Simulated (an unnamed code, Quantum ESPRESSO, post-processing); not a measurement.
# honeycomb GeSe, layer by layer, part 5 of 7

Wanted: polarisability and band edges of honeycomb GeSe, layer by layer.

Quantum ESPRESSO 7.5; plane-wave DFT, PBE, SG15 norm-conserving pseudopotentials; geometry by the unnamed code with PAW datasets.

So far. Step 7 (Bands along a path, 1 layer: no field): Along this path the valence top lies between K and Γ and the conduction bottom between Γ and M. Step 13 (Potential by pp.x, 2 layers): The slope in the vacuum is 0.100 eV/Å for an applied 0.10 V/Å, as it should be.

### Step 14. Bands along a path, 2 layers: no field

The input, n2.f0.bands.in:

```
&control
  prefix = 'n2.f0.bands'
  outdir = './out'
  pseudo_dir = './pseudo'
  calculation = 'bands'
  tefield = .true.
  dipfield = .true.
/
&system
  ibrav = 0
  nat = 4
  ntyp = 2
  ecutwfc = 60
  ecutrho = 240
  occupations = 'smearing'
  smearing = 'fd'
  degauss = 0.004
  edir = 3
  emaxpos = 0.97
  eopreg = 0.04
  eamp = 0.0
  nbnd = 24
/
&electrons
  conv_thr = 1e-07
  mixing_beta = 0.4
  electron_maxstep = 120
  mixing_mode = 'local-TF'
/
ATOMIC_SPECIES
  Se  78.9710  Se_ONCV_PBE-1.2.upf
  Ge  72.6300  Ge_ONCV_PBE-1.2.upf
CELL_PARAMETERS angstrom
  3.62854219186662 0.00000000000000 -0.00000000000000
  -1.81427109593331 3.14240971686017 -0.00000000000000
  -0.00000000000000 -0.00000000000000 23.20000000000000
ATOMIC_POSITIONS crystal
  Se  0.666666666667 0.333333333333 0.355209612451
  Ge  0.333333333333 0.666666666667 0.417897198499
  Se  0.333333333333 0.666666666667 0.582051610411
  Ge  0.666666666667 0.333333333333 0.644841578640
K_POINTS crystal_b
4
  0.0000000000 0.0000000000 0.0000000000 12
  0.5000000000 0.0000000000 0.0000000000 12
  0.3333333333 0.3333333333 0.0000000000 12
  0.0000000000 0.0000000000 0.0000000000 1
```

Launch:

```bash
cp -r out/n2.f0.save out/n2.f0.bands.save
cp out/n2.f0.xml out/n2.f0.bands.xml
OMP_NUM_THREADS=1 mpirun -n 4 pw.x -nk 4 -in n2.f0.bands.in > n2.f0.bands.out
```

Log:

```text
[banner, memory and clock lines left out]
Program PWSCF v.7.5 starts

          URL

     Presently no symmetry can be used with electric field

     Atomic positions and unit cell read from directory:
     ./out/n2.f0.bands.save/

     G-vector sticks info

     bravais-lattice index     =            0
     lattice parameter (alat)  =       6.8570  a.u.
     unit-cell volume          =    1785.1700 (a.u.)^3
     number of atoms/cell      =            4
     number of atomic types    =            2
     number of electrons       =        40.00
     number of Kohn-Sham states=           24
     kinetic-energy cutoff     =      60.0000  Ry
     charge density cutoff     =     240.0000  Ry
     Exchange-correlation= PBE
                           (   1   4   3   4   0   0   0)

     celldm(1)=   6.856951  celldm(2)=   0.000000  celldm(3)=   0.000000
     celldm(4)=   0.000000  celldm(5)=   0.000000  celldm(6)=   0.000000

     crystal axes: (cart. coord. in units of alat)
               a(1) = (   1.000000   0.000000  -0.000000 )
               a(2) = (  -0.500000   0.866025  -0.000000 )
               a(3) = (  -0.000000  -0.000000   6.393752 )

     reciprocal axes: (cart. coord. in units 2 pi/alat)
               b(1) = (  1.000000  0.577350  0.000000 )
               b(2) = (  0.000000  1.154701  0.000000 )
               b(3) = (  0.000000  0.000000  0.156403 )

     PseudoPot. # 1 for Se read from file:
     ./pseudo/Se_ONCV_PBE-1.2.upf
     Pseudo is Norm-conserving, Zval =  6.0
     Generated using ONCVPSP code by D. R. Hamann
     Using radial grid of  602 points,  6 beta functions with:
                l(1) =   0
                l(2) =   0
                l(3) =   1
                l(4) =   1
                l(5) =   2
                l(6) =   2

     PseudoPot. # 2 for Ge read from file:
     ./pseudo/Ge_ONCV_PBE-1.2.upf
     Pseudo is Norm-conserving, Zval = 14.0
     Generated using ONCVPSP code by D. R. Hamann
     Using radial grid of  602 points,  6 beta functions with:
                l(1) =   0
                l(2) =   0
                l(3) =   1
                l(4) =   1
                l(5) =   2
                l(6) =   2

     atomic species   valence    mass     pseudopotential
     Se                6.00    78.97100     Se( 1.00)
     Ge               14.00    72.63000     Ge( 1.00)

     No symmetry found

   Cartesian axes

     site n.     atom                  positions (alat units)
         1        Se     tau(   1) = (   0.5000000   0.2886751   2.2711223  )
         2        Ge     tau(   2) = (  -0.0000000   0.5773503   2.6719312  )
         3        Se     tau(   3) = (  -0.0000000   0.5773503   3.7214938  )
         4        Ge     tau(   4) = (   0.5000000   0.2886751   4.1229573  )

     number of k points=    37  Fermi-Dirac smearing, width (Ry)=  0.0040
                       cart. coord. in units 2pi/alat
        k(    1) = (   0.0000000   0.0000000   0.0000000), wk =   0.0540541
        k(    2) = (   0.0416667   0.0240563   0.0000000), wk =   0.0540541
        k(    3) = (   0.0833333   0.0481125   0.0000000), wk =   0.0540541
        k(    4) = (   0.1250000   0.0721688   0.0000000), wk =   0.0540541
        k(    5) = (   0.1666667   0.0962250   0.0000000), wk =   0.0540541
        k(    6) = (   0.2083333   0.1202813   0.0000000), wk =   0.0540541
        k(    7) = (   0.2500000   0.1443376   0.0000000), wk =   0.0540541
        k(    8) = (   0.2916667   0.1683938   0.0000000), wk =   0.0540541
        k(    9) = (   0.3333333   0.1924501   0.0000000), wk =   0.0540541
        k(   10) = (   0.3750000   0.2165064   0.0000000), wk =   0.0540541
        k(   11) = (   0.4166667   0.2405626   0.0000000), wk =   0.0540541
        k(   12) = (   0.4583333   0.2646189   0.0000000), wk =   0.0540541
        k(   13) = (   0.5000000   0.2886751   0.0000000), wk =   0.0540541
        k(   14) = (   0.4861111   0.3127314   0.0000000), wk =   0.0540541
        k(   15) = (   0.4722222   0.3367877   0.0000000), wk =   0.0540541
        k(   16) = (   0.4583333   0.3608439   0.0000000), wk =   0.0540541
        k(   17) = (   0.4444444   0.3849002   0.0000000), wk =   0.0540541
        k(   18) = (   0.4305556   0.4089564   0.0000000), wk =   0.0540541
        k(   19) = (   0.4166667   0.4330127   0.0000000), wk =   0.0540541
        k(   20) = (   0.4027778   0.4570690   0.0000000), wk =   0.0540541
        k(   21) = (   0.3888889   0.4811252   0.0000000), wk =   0.0540541
        k(   22) = (   0.3750000   0.5051815   0.0000000), wk =   0.0540541
        k(   23) = (   0.3611111   0.5292377   0.0000000), wk =   0.0540541
        k(   24) = (   0.3472222   0.5532940   0.0000000), wk =   0.0540541
        k(   25) = (   0.3333333   0.5773503   0.0000000), wk =   0.0540541
        k(   26) = (   0.3055556   0.5292377   0.0000000), wk =   0.0540541
        k(   27) = (   0.2777778   0.4811252   0.0000000), wk =   0.0540541
        k(   28) = (   0.2500000   0.4330127   0.0000000), wk =   0.0540541
        k(   29) = (   0.2222222   0.3849002   0.0000000), wk =   0.0540541
        k(   30) = (   0.1944444   0.3367877   0.0000000), wk =   0.0540541
        k(   31) = (   0.1666667   0.2886751   0.0000000), wk =   0.0540541
        k(   32) = (   0.1388889   0.2405626   0.0000000), wk =   0.0540541
        k(   33) = (   0.1111111   0.1924501   0.0000000), wk =   0.0540541
        k(   34) = (   0.0833333   0.1443376   0.0000000), wk =   0.0540541
        k(   35) = (   0.0555556   0.0962250   0.0000000), wk =   0.0540541
        k(   36) = (   0.0277778   0.0481125   0.0000000), wk =   0.0540541
        k(   37) = (   0.0000000   0.0000000   0.0000000), wk =   0.0540541

     Dense  grid:   111925 G-vectors     FFT dimensions: (  36,  36, 225)

     The potential is recalculated from file :
     ./out/n2.f0.bands.save/charge-density

     Adding external electric field

     Computed dipole along edir(3) :
        Dipole                0.1003 Ry au,          0.2550 Debye
        Dipole field          0.0007 Ry au,

        Potential amp.       -0.0594 Ry
        Total length         42.0880 bohr

     Starting wfcs are random

     Band Structure Calculation
     Davidson diagonalization with overlap

     ethr =  2.50E-10,  avg # of iterations = 60.6

     End of band structure calculation

          k = 0.0000 0.0000 0.0000 ( 14179 PWs)   bands (ev):

   -24.9727 -24.9727 -24.8841 -24.8841 -24.8592 -24.5493 -24.5493 -24.4615
   -24.4615 -24.4367 -14.7229 -14.2863  -7.7656  -7.2420  -1.9474  -1.2866
    -1.2866  -0.8514  -0.8514  -0.8496   1.3269   2.0299   3.4258   3.4258

          k = 0.0417 0.0241 0.0000 ( 14127 PWs)   bands (ev):

[...]
-24.9765 -24.9595 -24.8937 -24.8860 -24.8514 -24.5532 -24.5361 -24.4711
   -24.4634 -24.4289 -13.5226 -13.0832  -8.1830  -7.7569  -4.4676  -3.9443
    -2.5904  -2.1579  -1.9735  -1.3267   0.9032   1.5521   2.7850   3.5134

          k = 0.4167 0.2406 0.0000 ( 13976 PWs)   bands (ev):

   -24.9769 -24.9582 -24.8946 -24.8862 -24.8507 -24.5536 -24.5349 -24.4720
   -24.4636 -24.4282 -13.3616 -12.9216  -8.3793  -7.9566  -4.4106  -3.8847
    -2.6808  -2.2485  -2.1848  -1.5644   0.9946   1.5828   2.5694   3.3225

          k = 0.4583 0.2646 0.0000 ( 13962 PWs)   bands (ev):

   -24.9772 -24.9574 -24.8951 -24.8863 -24.8502 -24.5539 -24.5341 -24.4725
   -24.4637 -24.4277 -13.2520 -12.8115  -8.5206  -8.0994  -4.3343  -3.8106
    -2.7360  -2.3542  -2.3038  -1.7450   1.1048   1.5980   2.4236   3.1951

          k = 0.5000 0.2887 0.0000 ( 13946 PWs)   bands (ev):

   -24.9772 -24.9572 -24.8953 -24.8863 -24.8501 -24.5540 -24.5338 -24.4727
   -24.4638 -24.4275 -13.2128 -12.7722  -8.5720  -8.1513  -4.2992  -3.7775
    -2.7546  -2.4201  -2.3224  -1.8139   1.1583   1.5957   2.3727   3.1500

          k = 0.4861 0.3127 0.0000 ( 13950 PWs)   bands (ev):

   -24.9771 -24.9572 -24.8953 -24.8864 -24.8501 -24.5539 -24.5339 -24.4727
   -24.4638 -24.4275 -13.2094 -12.7688  -8.5699  -8.1493  -4.2990  -3.7791
    -2.8077  -2.4077  -2.3619  -1.8022   1.1962   1.6271   2.3996   3.1533

          k = 0.4722 0.3368 0.0000 ( 13942 PWs)   bands (ev):

   -24.9769 -24.9575 -24.8952 -24.8865 -24.8500 -24.5536 -24.5341 -24.4726
   -24.4639 -24.4275 -13.1994 -12.7587  -8.5636  -8.1432  -4.3000  -3.7860
    -2.9379  -2.4960  -2.3569  -1.7767   1.2946   1.7107   2.4837   3.1626

          k = 0.4583 0.3608 0.0000 ( 13942 PWs)   bands (ev):

   -24.9764 -24.9578 -24.8951 -24.8868 -24.8500 -24.5531 -24.5345 -24.4725
   -24.4642 -24.4275 -13.1830 -12.7423  -8.5539  -8.1337  -4.3064  -3.8037
    -3.1036  -2.6527  -2.3226  -1.7497   1.4117   1.8237   2.6282   3.1739

          k = 0.4444 0.3849 0.0000 ( 13958 PWs)   bands (ev):

   -24.9758 -24.9583 -24.8949 -24.8871 -24.8499 -24.5525 -24.5350 -24.4723
   -24.4645 -24.4274 -13.1610 -12.7202  -8.5416  -8.1217  -4.3272  -3.8422
    -3.2721  -2.8129  -2.2920  -1.7264   1.4979   1.9405   2.8194   3.1700

          k = 0.4306 0.4090 0.0000 ( 13934 PWs)   bands (ev):

   -24.9750 -24.9589 -24.8947 -24.8874 -24.8499 -24.5517 -24.5356 -24.4721
   -24.4649 -24.4273 -13.1343 -12.6934  -8.5280  -8.1085  -4.3749  -3.9114
    -3.4155  -2.9434  -2.2657  -1.7080   1.5263   2.0240   3.0204   3.1297

          k = 0.4167 0.4330 0.0000 ( 13964 PWs)   bands (ev):

   -24.9742 -24.9596 -24.8944 -24.8879 -24.8498 -24.5509 -24.5363 -24.4718
   -24.4653 -24.4272 -13.1042 -12.6632  -8.5146  -8.0955  -4.4597  -4.0133
    -3.5139  -3.0239  -2.2442  -1.6957   1.4981   2.0405   3.0573   3.2157

          k = 0.4028 0.4571 0.0000 ( 13990 PWs)   bands (ev):

   -24.9732 -24.9603 -24.8941 -24.8883 -24.8497 -24.5499 -24.5370 -24.4715
   -24.4657 -24.4271 -13.0723 -12.6311  -8.5030  -8.0844  -4.5760  -4.1380
    -3.5614  -3.0548  -2.2283  -1.6909   1.4271   1.9925   3.0197   3.3465

          k = 0.3889 0.4811 0.0000 ( 13990 PWs)   bands (ev):

   -24.9723 -24.9611 -24.8938 -24.8888 -24.8496 -24.5490 -24.5378 -24.4712
   -24.4662 -24.4271 -13.0405 -12.5992  -8.4946  -8.0766  -4.7034  -4.2686
    -3.5665  -3.0506  -2.2192  -1.6949   1.3326   1.9085   3.0130   3.4217

          k = 0.3750 0.5052 0.0000 ( 13992 PWs)   bands (ev):

   -24.9714 -24.9618 -24.8936 -24.8892 -24.8495 -24.5481 -24.5385 -24.4710
   -24.4666 -24.4270 -13.0110 -12.5696  -8.4903  -8.0728  -4.8207  -4.3869
    -3.5455  -3.0271  -2.2171  -1.7078   1.2356   1.8173   3.0354   3.4577

          k = 0.3611 0.5292 0.0000 ( 13982 PWs)   bands (ev):

   -24.9707 -24.9624 -24.8933 -24.8896 -24.8494 -24.5474 -24.5391 -24.4707
   -24.4670 -24.4269 -12.9866 -12.5450  -8.4899  -8.0728  -4.9128  -4.4793
    -3.5137  -2.9977  -2.2209  -1.7273   1.1540   1.7399   3.0775   3.4676

          k = 0.3472 0.5533 0.0000 ( 13988 PWs)   bands (ev):

   -24.9702 -24.9628 -24.8932 -24.8898 -24.8494 -24.5469 -24.5395 -24.4706
   -24.4673 -24.4268 -12.9699 -12.5282  -8.4920  -8.0751  -4.9707  -4.5373
    -3.4851  -2.9734  -2.2271  -1.7470   1.1003   1.6893   3.1239   3.4588

          k = 0.3333 0.5774 0.0000 ( 13986 PWs)   bands (ev):

   -24.9700 -24.9630 -24.8931 -24.8899 -24.8494 -24.5467 -24.5396 -24.4705
   -24.4674 -24.4268 -12.9637 -12.5220  -8.4935  -8.0767  -4.9904  -4.5569
    -3.4729  -2.9635  -2.2306  -1.7564   1.0817   1.6719   3.1480   3.4489

          k = 0.3056 0.5292 0.0000 ( 13998 PWs)   bands (ev):

   -24.9706 -24.9626 -24.8933 -24.8896 -24.8495 -24.5473 -24.5392 -24.4707
   -24.4671 -24.4269 -12.9929 -12.5514  -8.4786  -8.0614  -4.9138  -4.4804
    -3.5360  -3.0148  -2.2014  -1.7012   1.1549   1.7379   3.0252   3.5092

          k = 0.2778 0.4811 0.0000 ( 13958 PWs)   bands (ev):

   -24.9717 -24.9619 -24.8934 -24.8890 -24.8498 -24.5484 -24.5386 -24.4708
   -24.4664 -24.4272 -13.0873 -12.6462  -8.4137  -7.9952  -4.6985  -4.2654
    -3.7112  -3.1728  -2.0870  -1.5374   1.3535   1.9026   2.7856   3.5407

          k = 0.2500 0.4330 0.0000 ( 13980 PWs)   bands (ev):

   -24.9728 -24.9616 -24.8933 -24.8882 -24.8503 -24.5494 -24.5382 -24.4708
   -24.4656 -24.4278 -13.2455 -12.8051  -8.2848  -7.8638  -4.3732  -3.9470
    -3.9176  -3.3814  -1.9110  -1.3143   1.6228   2.0511   2.6519   3.3802

          k = 0.2222 0.3849 0.0000 ( 14021 PWs)   bands (ev):

   -24.9736 -24.9619 -24.8929 -24.8874 -24.8512 -24.5503 -24.5385 -24.4703
   -24.4648 -24.4287 -13.4521 -13.0125  -8.1068  -7.6815  -4.0999  -3.9627
    -3.5690  -3.5229  -1.7347  -1.0840   1.8192   2.1071   2.7946   3.2131

          k = 0.1944 0.3368 0.0000 ( 14027 PWs)   bands (ev):

   -24.9740 -24.9628 -24.8920 -24.8866 -24.8523 -24.5507 -24.5394 -24.4694
   -24.4640 -24.4298 -13.6850 -13.2461  -7.9188  -7.4853  -4.1609  -3.6390
    -3.5032  -3.0710  -1.6078  -0.8853   1.8040   2.2525   3.0020   3.2701

          k = 0.1667 0.2887 0.0000 ( 14041 PWs)   bands (ev):

   -24.9742 -24.9642 -24.8907 -24.8859 -24.8536 -24.5509 -24.5409 -24.4681
   -24.4633 -24.4311 -13.9224 -13.4842  -7.7681  -7.3205  -4.0650  -3.5623
    -3.0179  -2.5855  -1.5553  -0.7448   1.8025   2.3258   3.1796   3.4917

          k = 0.1389 0.2406 0.0000 ( 14039 PWs)   bands (ev):

   -24.9740 -24.9660 -24.8892 -24.8854 -24.8550 -24.5507 -24.5427 -24.4667
   -24.4628 -24.4324 -14.1465 -13.7088  -7.6855  -7.2183  -3.7878  -3.3035
    -2.5394  -2.1071  -1.5720  -0.6725   1.8788   2.3808   3.2600   3.6045

          k = 0.1111 0.1925 0.0000 ( 14047 PWs)   bands (ev):

   -24.9737 -24.9679 -24.8877 -24.8849 -24.8563 -24.5504 -24.5446 -24.4651
   -24.4623 -24.4338 -14.3440 -13.9068  -7.6683  -7.1808  -3.3463  -2.8732
    -2.1046  -1.6806  -1.6217  -0.6592   2.0079   2.4671   3.1933   3.5545

          k = 0.0833 0.1443 0.0000 ( 14039 PWs)   bands (ev):

   -24.9733 -24.9698 -24.8863 -24.8845 -24.8575 -24.5500 -24.5465 -24.4637
   -24.4619 -24.4350 -14.5057 -14.0687  -7.6911  -7.1871  -2.7923  -2.3179
    -1.7538  -1.6924  -1.3105  -0.6831   2.0768   2.5333   3.1560   3.4514

          k = 0.0556 0.0962 0.0000 ( 14089 PWs)   bands (ev):

   -24.9730 -24.9713 -24.8851 -24.8843 -24.8584 -24.5497 -24.5480 -24.4625
   -24.4617 -24.4359 -14.6251 -14.1884  -7.7265  -7.2113  -2.2318  -1.7426
    -1.6841  -1.4867  -1.0528  -0.7214   1.8833   2.4770   3.1953   3.5211

          k = 0.0278 0.0481 0.0000 ( 14113 PWs)   bands (ev):

   -24.9727 -24.9723 -24.8843 -24.8841 -24.8590 -24.5494 -24.5490 -24.4617
   -24.4615 -24.4365 -14.6983 -14.2617  -7.7550  -7.2334  -1.9687  -1.4886
    -1.3360  -1.1608  -0.9010  -0.7631   1.5224   2.2004   3.3390   3.4696

          k = 0.0000 0.0000 0.0000 ( 14179 PWs)   bands (ev):

   -24.9727 -24.9727 -24.8841 -24.8841 -24.8592 -24.5493 -24.5493 -24.4615
   -24.4615 -24.4367 -14.7229 -14.2863  -7.7656  -7.2420  -1.9474  -1.2866
    -1.2866  -0.8514  -0.8514  -0.8496   1.3269   2.0299   3.4258   3.4258

     XML data file, pseudopotentials, collected wavefunctions

```

Read from the output:

| Quantity | Value |
| --- | --- |
| dipole along the normal | 0.05309 e·Å |
| valence top, on the run's zero | -0.6592 eV |
| conduction bottom, on the run's zero | 0.8862 eV |
| gap by band count | 1.545 eV |

Band numbers count within the set of bands kept for display. Electronic bands along the path, in eV, zero at the highest filled level of the SCF mesh; v1 is the highest filled band, c1 the lowest empty one:

```
  point     v4     v3     v2     v1    c1    c2    c3    c4
      Γ  -0.62  -0.18  -0.18  -0.18  2.00  2.70  4.10  4.10
halfway  -1.47  -1.04  -0.95  -0.08  1.85  2.43  4.10  4.57
      M  -2.08  -1.75  -1.65  -1.14  1.83  2.27  3.04  3.82
halfway  -2.84  -2.35  -1.57  -1.03  2.17  2.71  3.73  3.89
      K  -2.80  -2.29  -1.56  -1.09  1.75  2.34  3.82  4.12
halfway  -2.35  -1.92  -0.88  -0.07  2.47  3.00  3.85  4.16
      Γ  -0.62  -0.18  -0.18  -0.18  2.00  2.70  4.10  4.10
```

Along this path the valence top lies between K and Γ and the conduction bottom between Γ and M.

### Step 15. Polarisability from the dipole between 0 and 0.1 V/A, 2 layers

This step gave:

- change of slope in the vacuum: 0.09997 eV/Å
- polarisability a cell: 7.428 Å³
- sheet polarisability 4πα/A: 8.186 Å

Table of change of the potential energy, second field less first by z:

```
z (Å)  change of the potential energy, second field less first (eV)
    0                                                        -0.379
    1                                                        -0.654
    2                                                        -0.554
    3                                                        -0.454
    4                                                        -0.354
    5                                                        -0.255
    6                                                        -0.158
    7                                                       -0.0795
    8                                                       -0.0499
    9                                                       -0.0488
   10                                                       -0.0474
   11                                                       -0.0274
   12                                                        0.0253
   13                                                        0.0592
   14                                                        0.0626
   15                                                        0.0620
   16                                                        0.0764
   17                                                         0.138
   18                                                         0.229
   19                                                         0.328
   20                                                         0.428
   21                                                         0.528
   22                                                         0.628
   23                                                       -0.0749
```

(Part 5 of 7 ends here.)

[Logs are printed without paths, hosts, clocks, repeated set-up lines and the standing remarks that a program may print on its own settings, such as how far it seeks lower states.]

[Hosts, paths, dates, database ids (printed as entryN), source tags and the programs' standing remarks are cut or masked in the printed files.]

[Maps of the electrostatic potential energy from the unnamed code leave out the sawtooth potential of an applied field or a dipole correction, so their vacuum need not be flat; planar profiles and work functions include it.]
